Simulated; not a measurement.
# free-standing square Cr monolayer: which magnetic order is lowest

A self-consistent run ends on one state, which hangs on the start. Several orders of free-standing square Cr monolayer are therefore started and their energies compared.

Method: PBE; plane-wave spin-polarised DFT, collinear, PAW, relaxation of atoms; PAW set soft_1.

## 1. The starting structure

The cell holds 1 atom: 1 Cr. Its edges and angles: a = 2.714 Å, b = 2.714 Å, c = 14.000 Å, α = 90.0°, β = 90.0°, γ = 90.0°. model lattice. Vacuum lies along c.

Coordinates:

```cif
data_structure
_symmetry_space_group_name_H-M 'P 1'
_symmetry_Int_Tables_number 1
_cell_length_a 2.7140
_cell_length_b 2.7140
_cell_length_c 14.0000
_cell_angle_alpha 90.000
_cell_angle_beta 90.000
_cell_angle_gamma 90.000
_cell_volume 103.12
loop_
_atom_site_label
_atom_site_type_symbol
_atom_site_fract_x
_atom_site_fract_y
_atom_site_fract_z
_atom_site_occupancy
Cr1 Cr 0.00000 0.00000 0.50000 1
```

## 2. Coarse relaxation

File input.yaml:

```yaml
crystal:
  lattice:
    - [2.714, 0.0, 0.0]
    - [0.0, 2.714, 0.0]
    - [0.0, 0.0, 14.0]
  atoms:
    - { symbol: Cr, position: [0.0, 0.0, 0.5], spin: 2.5 }
magnetization:
  spin_polarized: true
kpoints:
  mp_grid: { grid: [12, 12, 1] }
hamiltonian:
  xc: pbe
  pseudopotentials: { kind: paw, paw: { folder: soft_1 } }
scf:
  occupations: { method: fermi_dirac, width: 0.05 }
  lower_state_search: "off"
relax:
  adjacent_minimum: "off"
  f_tol: 0.05
  max_steps: 40
```

Run with:

```bash
> dft run input.yaml --threads 4 --pin off --max-ram 8192MiB --backend cpu --events-out ev --progress --plain --runs-dir out
```

Numbers of over 12 decimals in the logs are rounded to 6 here.

Log:

```text
Engine: dft, aarch64-unknown-linux-gnu
Pseudopotentials: kind: paw
Pseudopotential: Cr, paw, valence charge 14, recommended cutoff 420 eV (normal), soft_1/Cr.paw
Functional definition: PBE
  parameter kappa = 0.804
  parameter beta = 0.066725
  exchange = pbe_x(kappa = kappa, mu = beta*pi^2/3)
  correlation = pbe_c(beta = beta)
Crystal: 1 atoms, lattice volume = 103.121 Å³
Basis set: ecut = 420 eV, 2051 PW (Γ), exchange–correlation on 40×40×192 points (8 copies of the dense FFT grid, shifted against one another)
Bands: 13, of which v1, the nominal top of the filled ones, is band 7 counted from 1 (6 counted from 0)
Symmetry: 16 space group operations
Space group: P4/mmm (ITA 123), of the structure as read, at distance tolerance 4.7e-5 Å
Magnetic group: BNS 123.339 (UNI 999), of the structure as read, at distance tolerance 4.7e-5 Å
k-points: 28 of 144
Non-local potential: Cr, projectors of the file, l = 0: 3, l = 1: 2, l = 2: 3, l = 3: 1
PAW form: soft (Blöchl's): semilocal exchange-correlation on the pseudo side does not see the compensation charge
PAW one-centre angular grid: Cr, 590 points (default); XC on 64 Gauss nodes
Initial density: superposition of atomic densities (neutral atoms: chi_scale 0, normalization atom)
Starting moments: Σ|m| = 2.5 μB on 1 of 1 site
Initial wavefunctions: pseudopotential atomic-orbital guess
Functional: x = pbe(κ = 0.804, μ = 0.219515), c = pbe(β = 0.066725)
SCF iter   1: F=—  HF=-3374.868202 eV  |F-HF|=—  |Δ(HF+E_count)|=         —  Δρ=4.27e-2 (↑4.27e-2 ↓2.04e-2)  dr2=3.50e0  dr2_m=2.84e-1  M=2.763 μB ∫|m|=2.765 μB  β_m=1.00  ethr=3.10e-3  ⟨swp⟩=5.7  Hψ=3956  notcnv=0
preconditioner: auto → LDOS  [metal: Δε(μ)=0.011 eV  Ē_g=4.856 eV  σ=0.050 eV  W_gap=0.05  n_scr=8 (ndim 8)  ℏωp=9.0 eV  f_vac=0.660  D(μ)=5.39/eV (n_scr^D=48)]
spin=Collinear: LDOS preconditioning applied to the charge; magnetization (m = ρ↑ − ρ↓) channel mixes plain (no charge-response kernel on spin).
SCF iter   2: F=—  HF=-3374.703033 eV  |F-HF|=—  |Δ(HF+E_count)|=   1.65e-1  Δρ=2.88e-2 (↑1.01e-2 ↓2.88e-2)  dr2=1.02e0  dr2_m=2.27e-1  M=3.344 μB ∫|m|=3.347 μB  β_m=1.00  ethr=3.10e-3  ⟨swp⟩=2.5  Hψ=1751  notcnv=0  defer=37
SCF iter   3: F=—  HF=-3374.489016 eV  |F-HF|=—  |Δ(HF+E_count)|=   2.14e-1  Δρ=1.83e-2 (↑1.61e-2 ↓1.83e-2)  dr2=1.11e-1  dr2_m=2.48e-1  M=3.831 μB ∫|m|=3.835 μB  β_m=1.00  ethr=3.10e-3  ⟨swp⟩=2.2  Hψ=1181  notcnv=0  defer=37
SCF iter   4: F=—  HF=-3374.633992 eV  |F-HF|=—  |Δ(HF+E_count)|=   1.45e-1  Δρ=6.94e-3 (↑6.91e-3 ↓6.94e-3)  dr2=2.36e-2  dr2_m=3.22e-2  M=4.007 μB ∫|m|=4.013 μB  β_m=1.00  ethr=7.95e-4  ⟨swp⟩=2.0  Hψ=1441  notcnv=0  defer=36
SCF iter   5: F=—  HF=-3374.772600 eV  |F-HF|=—  |Δ(HF+E_count)|=   1.39e-1  Δρ=4.17e-3 (↑4.17e-3 ↓3.65e-3)  dr2=3.51e-3  dr2_m=1.24e-2  M=4.113 μB ∫|m|=4.120 μB  β_m=0.30  ethr=1.68e-4  ⟨swp⟩=2.5  Hψ=1272  notcnv=0  defer=36
Mixer restart at iter 5: flushing history
spin-set hold released at iteration 5 (site moments contracting): the magnetisation degrees of freedom join the quasi-Newton model from the next iteration; the mixer history was flushed
SCF iter   6: F=—  HF=-3374.846279 eV  |F-HF|=—  |Δ(HF+E_count)|=   7.37e-2  Δρ=4.86e-3 (↑4.86e-3 ↓3.34e-3)  dr2=5.83e-3  dr2_m=1.45e-2  M=4.145 μB ∫|m|=4.153 μB  β_m=0.60  ethr=2.51e-5  ⟨swp⟩=2.5  Hψ=1248  notcnv=0  defer=36
SCF iter   7: F=—  HF=-3374.926136 eV  |F-HF|=—  |Δ(HF+E_count)|=   7.99e-2  Δρ=1.37e-3 (↑1.37e-3 ↓6.15e-4)  dr2=1.23e-3  dr2_m=3.38e-4  M=4.207 μB ∫|m|=4.215 μB  β_m=0.59  ethr=2.51e-5  ⟨swp⟩=2.1  Hψ=1391  notcnv=0  defer=36
SCF iter   8: F=—  HF=-3374.927267 eV  |F-HF|=—  |Δ(HF+E_count)|=   1.13e-3  Δρ=9.44e-4 (↑9.44e-4 ↓4.27e-4)  dr2=6.79e-4  dr2_m=3.50e-4  M=4.223 μB ∫|m|=4.231 μB  β_m=0.74  ethr=8.75e-6  ⟨swp⟩=2.0  Hψ=1393  notcnv=0  defer=36
SCF iter   9: F=—  HF=-3374.927604 eV  |F-HF|=—  |Δ(HF+E_count)|=   3.37e-4  Δρ=3.72e-4 (↑3.72e-4 ↓2.32e-4)  dr2=8.71e-5  dr2_m=6.87e-5  M=4.228 μB ∫|m|=4.236 μB  β_m=0.78  ethr=4.85e-6  ⟨swp⟩=2.0  Hψ=981  notcnv=0  defer=36
SCF iter  10: F=—  HF=-3374.927723 eV  |F-HF|=—  |Δ(HF+E_count)|=   1.18e-4  Δρ=1.33e-4 (↑1.33e-4 ↓7.35e-5)  dr2=9.27e-6  dr2_m=8.00e-6  M=4.231 μB ∫|m|=4.239 μB  β_m=0.88  ethr=6.22e-7  ⟨swp⟩=2.0  Hψ=1050  notcnv=0  defer=36
SCF iter  11: F=—  HF=-3374.927737 eV  |F-HF|=—  |Δ(HF+E_count)|=   1.50e-5  Δρ=1.51e-5 (↑1.07e-5 ↓1.51e-5)  dr2=1.07e-7  dr2_m=1.25e-7  M=4.233 μB ∫|m|=4.241 μB  β_m=0.93  ethr=6.62e-8  ⟨swp⟩=2.0  Hψ=1038  notcnv=0  defer=36
SCF iter  12: F=-3374.927738 eV  HF=-3374.927738 eV  |F-HF|=1.65e-8  |Δ(HF+E_count)|=   3.21e-7  Δρ=7.01e-6 (↑7.01e-6 ↓3.41e-6)  dr2=1.22e-8  dr2_m=2.37e-8  M=4.234 μB ∫|m|=4.241 μB  ethr=7.14e-10  ⟨swp⟩=4.6  Hψ=1941  notcnv=0
SCF 1 converged in 12 iterations: F = -3374.927738 eV  dr2 = 1.22e-8
[...]
relax step   1: F+E_penalty+E_count = -3374.92773781 eV  Δ(F+E_penalty+E_count) = +0.000e0 eV  max|allowed force component| = 0.000e0 eV/Å  Δτ_max = 0.0000 Å  (12 SCF iters, accepted)
SCF converged after 12 iterations
Magnetization: 4.2338 μB (9.1169 up, 4.8831 down)
Absolute magnetization: 4.2412 μB (∫|ρ↑−ρ↓|, with the PAW one-centre terms)
Spin contamination: 0.0163 ħ² per cell (⟨S²⟩ above its minimum at these occupations)
Per-site moments (μB) at R_I (Å): [(3.622771, 1.119525)]
Free energy (F): -3374.927738 eV
Harris-Foulkes:  -3374.927738 eV  (|F-HF|=1.65e-8)
Internal energy: -3374.910177 eV  (E = F + TS)
E sigma→0 (E₀):  -3374.918958 eV
Entropy (-TS):   -0.017561 eV (-17.561 meV/atom)
Fermi energy:    -1.241158 eV
--- Per-component energies (eV) ---
  E_band       = -418.519823
  E_kinetic    = 298.250053
  E_local      = -5990.737064  (includes V_loc(G=0)·N_el)
  E_nonlocal   = 51.887027
  E_hartree    = 2822.520092
  E_xc         = -111.407329
  E_vxc        = -141.355134  (∫ρ·V_xc dr)
  E_paw        = -1226.212352  (= ΣΔE_a)
  E_vpaw       = -281.600923  (= ΣTr[D̂ρ^β])
  E_aug_tail   = 0.000894  (compensation charges beyond the density's cutoff)
  E_ewald      = 780.788502
  E_smearing   = -0.017561  (= −TS)
  E_closure    = 0.000000  (closes the sum)
  Σ components = -3374.927738   (vs F -3374.927738, Δ=0.00e0)
--- Forces (eV/Å), atoms counted from 1 ---
  atom   1  Cr     0.00000000     0.00000000     0.00000000
  max |Σ_I F_I| component: 4.93e-32 eV/Å
--- Relaxed structure (1 steps of the walk, 1 accepted, 0 SCFs on fresh bases) ---
  F+E_penalty+E_count = -3374.92773781 eV   max|allowed force component| = 0.000e0 eV/Å
  atoms:
    - { symbol: Cr, position: [0.0, 0.0, 0.5] }
```

It took 1.7 s on 4 threads of Arm Neoverse V1, shared host; peak memory 0.35 GiB; 5.4 s of CPU time.

The forces vanish from the start, and no atom moves.

## 3. Relaxation

The geometry of step 2 again, with the k-mesh and the force threshold changed.

input.yaml: that of step 2 with these lines changed.

```diff
@@ -10,3 +10,3 @@
 kpoints:
-  mp_grid: { grid: [12, 12, 1] }
+  mp_grid: { grid: [16, 16, 1] }
 hamiltonian:
@@ -19,3 +19,3 @@
   adjacent_minimum: "off"
-  f_tol: 0.05
-  max_steps: 40
+  f_tol: 0.01
+  max_steps: 60
```

Log:

```text
[...]
Crystal: 1 atoms, lattice volume = 103.121 Å³
Basis set: ecut = 420 eV, 2051 PW (Γ), exchange–correlation on 40×40×192 points (8 copies of the dense FFT grid, shifted against one another)
Bands: 13, of which v1, the nominal top of the filled ones, is band 7 counted from 1 (6 counted from 0)
Symmetry: 16 space group operations
[...]
k-points: 45 of 256
[...]
Starting moments: Σ|m| = 2.5 μB on 1 of 1 site
[...]
SCF iter   1: F=—  HF=-3374.869731 eV  |F-HF|=—  |Δ(HF+E_count)|=         —  Δρ=4.26e-2 (↑4.26e-2 ↓2.05e-2)  dr2=3.53e0  dr2_m=2.76e-1  M=2.775 μB ∫|m|=2.777 μB  β_m=1.00  ethr=3.10e-3  ⟨swp⟩=5.7  Hψ=6324  notcnv=0
[...]
SCF iter  12: F=-3374.931966 eV  HF=-3374.931966 eV  |F-HF|=2.20e-8  |Δ(HF+E_count)|=   6.21e-7  Δρ=5.57e-6 (↑5.57e-6 ↓4.22e-6)  dr2=1.72e-9  dr2_m=2.15e-8  M=4.292 μB ∫|m|=4.299 μB  ethr=7.14e-10  ⟨swp⟩=2.8  Hψ=3823  notcnv=0
SCF 1 converged in 12 iterations: F = -3374.931966 eV  dr2 = 1.72e-9
[...]
relax step   1: F+E_penalty+E_count = -3374.93196574 eV  Δ(F+E_penalty+E_count) = +0.000e0 eV  max|allowed force component| = 0.000e0 eV/Å  Δτ_max = 0.0000 Å  (12 SCF iters, accepted)
SCF converged after 12 iterations
Magnetization: 4.2923 μB (9.1461 up, 4.8539 down)
Absolute magnetization: 4.2989 μB (∫|ρ↑−ρ↓|, with the PAW one-centre terms)
[...]
Per-site moments (μB) at R_I (Å): [(3.664902, 1.119525)]
Free energy (F): -3374.931966 eV
[...]
Internal energy: -3374.916806 eV  (E = F + TS)
E sigma→0 (E₀):  -3374.924386 eV
Entropy (-TS):   -0.015159 eV (-15.159 meV/atom)
Fermi energy:    -1.213106 eV
[...]
--- Relaxed structure (1 steps of the walk, 1 accepted, 0 SCFs on fresh bases) ---
  F+E_penalty+E_count = -3374.93196574 eV   max|allowed force component| = 0.000e0 eV/Å
  atoms:
    - { symbol: Cr, position: [0.0, 0.0, 0.5] }
```

Run time: 2.4 s. Hardware: 4 threads; peak memory 0.4 GiB; 8.3 s of CPU time.

The forces vanish from the start, and no atom moves.

## 4. Run 1 (ferro +)

A self-consistent run from these starting moments shows which magnetic state they lead to.

All moments start parallel, the simplest order.

input.yaml, the sections that differ from step 3:

```yaml
scf:
  occupations: { method: fermi_dirac, width: 0.05 }
checkpoint:
  write: ground.run
  compress: false
  write_wavefunctions: false
  write_every: 100000
# crystal, magnetization, kpoints, hamiltonian: as in step 3
# relax: removed
```

Log:

```text
[...]
Crystal: 1 atoms, lattice volume = 103.121 Å³
Basis set: ecut = 420 eV, 2051 PW (Γ)
Bands: 13, of which v1, the nominal top of the filled ones, is band 7 counted from 1 (6 counted from 0)
Symmetry: 16 space group operations
[...]
k-points: 45 of 256
[...]
Starting moments: Σ|m| = 2.5 μB on 1 of 1 site
[...]
SCF iter   1: F=—  HF=-3375.055932 eV  |F-HF|=—  |Δ(HF+E_count)|=         —  Δρ=5.02e-2 (↑2.54e-2 ↓5.02e-2)  dr2=1.07e0  dr2_m=1.27e0  M=3.901 μB ∫|m|=3.904 μB  β_m=0.30  ethr=3.10e-3  ⟨swp⟩=5.7  Hψ=6331  notcnv=0
[...]
SCF iter   9: F=-3374.931946 eV  HF=-3374.931946 eV  |F-HF|=1.68e-9  |Δ(HF+E_count)|=   4.50e-8  Δρ=9.26e-7 (↑9.26e-7 ↓6.56e-7)  dr2=6.85e-10  dr2_m=2.29e-10  M=4.292 μB ∫|m|=4.299 μB  ethr=5.81e-10  ⟨swp⟩=1.0  Hψ=3271  notcnv=0
SCF 1 converged in 9 iterations: F = -3374.931946 eV  dr2 = 6.85e-10
[...]
SCF converged after 9 iterations
Magnetization: 4.2924 μB (9.1462 up, 4.8538 down)
Absolute magnetization: 4.2990 μB (∫|ρ↑−ρ↓|, with the PAW one-centre terms)
[...]
Per-site moments (μB) at R_I (Å): [(3.664982, 1.119525)]
Free energy (F): -3374.931946 eV
[...]
Internal energy: -3374.916784 eV  (E = F + TS)
E sigma→0 (E₀):  -3374.924365 eV
Entropy (-TS):   -0.015162 eV (-15.162 meV/atom)
Fermi energy:    -1.213161 eV
[...]
```

It took 2.1 s on 4 threads; peak memory 0.39 GiB; 7.1 s of CPU time.

Reading the cycles: dr2 is the Hartree energy of the density residual (eV), the measure of convergence; HF is the Harris–Foulkes estimate of the energy, which meets the free energy F at convergence.

Site moment by atom:

| atom | site moment (μB) |
| --- | --- |
| Cr1 | 3.66 |

The run ends ferromagnetic, with moments up to 3.66 μB.

## 5. Start 2: antiferro q=(1/2,1/2,0) +−

Wavevectors q are in fractions of the reciprocal vectors of the first cell as typed.

Now an order with opposed moments, at the same cutoff and smearing.

The cell is doubled to 2 atoms to hold this order.

input.yaml, the sections that differ from step 4:

```yaml
crystal:
  lattice:
    - [5.428, 0.0, 0.0]
    - [2.714, 2.714, 0.0]
    - [0.0, 0.0, 14.0]
  atoms:
    - { symbol: Cr, position: [0.0, 0.0, 0.5], spin: 2.5 }
    - { symbol: Cr, position: [0.5, 0.0, 0.5], spin: -2.5 }
kpoints:
  mp_grid: { grid: [8, 16, 1] }
# magnetization, hamiltonian, scf, checkpoint: as in step 4
```

Log:

```text
[...]
Crystal: 2 atoms, lattice volume = 206.242 Å³
Basis set: ecut = 420 eV, 4031 PW (Γ)
Bands: 21, of which v1, the nominal top of the filled ones, is band 14 counted from 1 (13 counted from 0)
Symmetry: 16 space group operations
[...]
k-points: 25 of 128
[...]
Starting moments: Σ|m| = 5 μB on 2 of 2 sites
Starting magnetic order: antiferromagnet; a translation exchanges its spin sublattices: spin-degenerate at every k-point
[...]
SCF iter   1: F=—  HF=-6751.516953 eV  |F-HF|=—  |Δ(HF+E_count)|=         —  Δρ=4.05e-2 (↑4.05e-2 ↓4.05e-2)  dr2=2.18e0  dr2_m=2.61e0  M=0.000 μB ∫|m|=7.206 μB  β_m=0.30  ethr=3.10e-3  ⟨swp⟩=6.4  Hψ=2544  notcnv=0  defer=1
[...]
SCF iter   8: F=-6751.076791 eV  HF=-6751.076791 eV  |F-HF|=1.79e-9  |Δ(HF+E_count)|=   3.48e-6  Δρ=1.45e-6 (↑1.45e-6 ↓1.45e-6)  dr2=7.41e-9  dr2_m=2.11e-9  M=0.000 μB ∫|m|=8.127 μB  ethr=4.66e-11  ⟨swp⟩=1.0  Hψ=1489  notcnv=0
SCF 1 converged in 8 iterations: F = -6751.076791 eV  dr2 = 7.41e-9
[...]
SCF converged after 8 iterations
Magnetization: 0.0000 μB (14.0000 up, 14.0000 down)
Absolute magnetization: 8.1271 μB (∫|ρ↑−ρ↓|)
[...]
Per-site moments (μB) at R_I (Å): [(3.660182, 1.119525), (-3.660182, 1.119525)]
Free energy (F): -6751.076791 eV
[...]
Internal energy: -6751.069335 eV  (E = F + TS)
E sigma→0 (E₀):  -6751.073063 eV
Entropy (-TS):   -0.007456 eV (-3.728 meV/atom)
Fermi energy:    -1.435204 eV
[...]
```

Wall time 2.8 s (4 threads); peak memory 0.56 GiB; 8.8 s of CPU time.

Site moment by atom:

| atom | site moment (μB) |
| --- | --- |
| Cr1 | 3.66 |
| Cr2 | -3.66 |

The run ends antiferromagnetic, with moments up to 3.66 μB, 606 meV an atom below the first run in free energy.

## 6. Run 3 (antiferro q=(0,1/2,0) +−)

A self-consistent run from these starting moments shows which magnetic state they lead to.

This order needs a doubled cell of 2 atoms.

This run holds the same structure in another cell (a 5.428 → 2.714 Å, b 3.838 → 5.428 Å, γ 45.0 → 90.0°).

input.yaml, the sections that differ from step 5:

```yaml
crystal:
  lattice:
    - [2.714, 0.0, 0.0]
    - [0.0, 5.428, 0.0]
    - [0.0, 0.0, 14.0]
  atoms:
    - { symbol: Cr, position: [0.0, 0.0, 0.5], spin: 2.5 }
    - { symbol: Cr, position: [0.0, 0.5, 0.5], spin: -2.5 }
kpoints:
  mp_grid: { grid: [16, 8, 1] }
# magnetization, hamiltonian, scf, checkpoint: as in step 5
```

Log:

```text
[...]
Crystal: 2 atoms, lattice volume = 206.242 Å³
Basis set: ecut = 420 eV, 4025 PW (Γ)
Bands: 21, of which v1, the nominal top of the filled ones, is band 14 counted from 1 (13 counted from 0)
Symmetry: 8 space group operations
[...]
k-points: 45 of 128
[...]
Starting moments: Σ|m| = 5 μB on 2 of 2 sites
[...]
SCF converged after 8 iterations
Magnetization: 0.0000 μB (14.0000 up, 14.0000 down)
Absolute magnetization: 8.9516 μB (∫|ρ↑−ρ↓|, with the PAW one-centre terms)
[...]
Per-site moments (μB) at R_I (Å): [(3.833609, 1.119525), (-3.833609, 1.119525)]
Free energy (F): -6750.711678 eV
[...]
Internal energy: -6750.692414 eV  (E = F + TS)
E sigma→0 (E₀):  -6750.702046 eV
Entropy (-TS):   -0.019264 eV (-9.632 meV/atom)
Fermi energy:    -1.233226 eV
[...]
```

Run time: 4 s. Hardware: 4 threads; peak memory 0.62 GiB.

Site moment by atom:

| atom | site moment (μB) |
| --- | --- |
| Cr1 | 3.83 |
| Cr2 | -3.83 |

The run ends antiferromagnetic, with moments up to 3.83 μB, 424 meV an atom below the first run in free energy.

## 7. The states side by side

Lowest of the starts tried; no proof of the ground state. Ranking, by row:

| typed order | final state | order kept | energy over the lowest (meV an atom) | energy (meV a magnetic atom) | largest moment (μB) | net moment (μB a cell) | atoms |
| --- | --- | --- | --- | --- | --- | --- | --- |
| antiferro q=(1/2,1/2,0) +- | antiferromagnetic | yes | 0 | 0 | 3.66 | 0 | 2 |
| antiferro q=(0,1/2,0) +- | antiferromagnetic | yes | 182.6 | 182.6 | 3.834 | 0 | 2 |
| ferro + | ferromagnetic | yes | 606.4 | 606.4 | 3.665 | 4.292 | 1 |

## 8. Against a Heisenberg model

Couplings from a run on the lowest state (constrained moments), the nearest shells, then any above a tenth of the largest J:

| pair | distance (Å) | mean J (meV) | range within the shell (meV) |
| --- | --- | --- | --- |
| Cr–Cr | 2.71 | -58.5 | 0 |
| Cr–Cr | 3.84 | -12.4 | 0 |

With E = −Σ J e·e over ordered pairs, summed pair by pair out to 5.43 Å, the orders cost (meV a magnetic atom):

| typed order | self-consistent | from the couplings |
| --- | --- | --- |
| antiferro q=(1/2,1/2,0) +- | 0.0 | 0.0 |
| antiferro q=(0,1/2,0) +- | 182.6 | 134.8 |
| ferro + | 606.4 | 467.7 |

## 9. What came out

```
lowest state found                : antiferromagnetic (typed antiferro q=(1/2,1/2,0) +−)
largest site moment in that state : 3.66 μB
net moment a cell in that state   : 0 μB
next state                        : antiferromagnetic, 183 meV a magnetic atom higher
```

In words: Of the runs that finished, the antiferromagnetic state from the start «antiferro q=(1/2,1/2,0) +−» lies lowest, with moments up to 3.66 μB, 183 meV a magnetic atom below the next, another antiferromagnetic state. The moments on Cr change by no more than 5 % between the orders, so they keep their size. The couplings rank the orders as the self-consistent runs do; the largest miss is 139 meV, on an order at 606 meV.

What this leaves open: Only free energies at a smearing of 0.05 eV are compared; with states at the Fermi level the differences shift at zero width. Only 3 distinct collinear end states were compared; further patterns, canted and longer-period orders are not in the ranking.

[Logs and program files are shortened in this print: banners, set-up blocks, solver, clock and traceback lines can be left out without a mark of their own.]

[Logs are printed without paths, hosts, clocks, repeated set-up lines and the standing remarks that a program may print on its own settings, such as how far it seeks lower states.]

[Hosts, paths, dates, database ids (printed as entryN), source tags and the programs' standing remarks are cut or masked in the printed files.]

[Where a cell is said to come from a database of computed structures, the database is the Materials Project.]
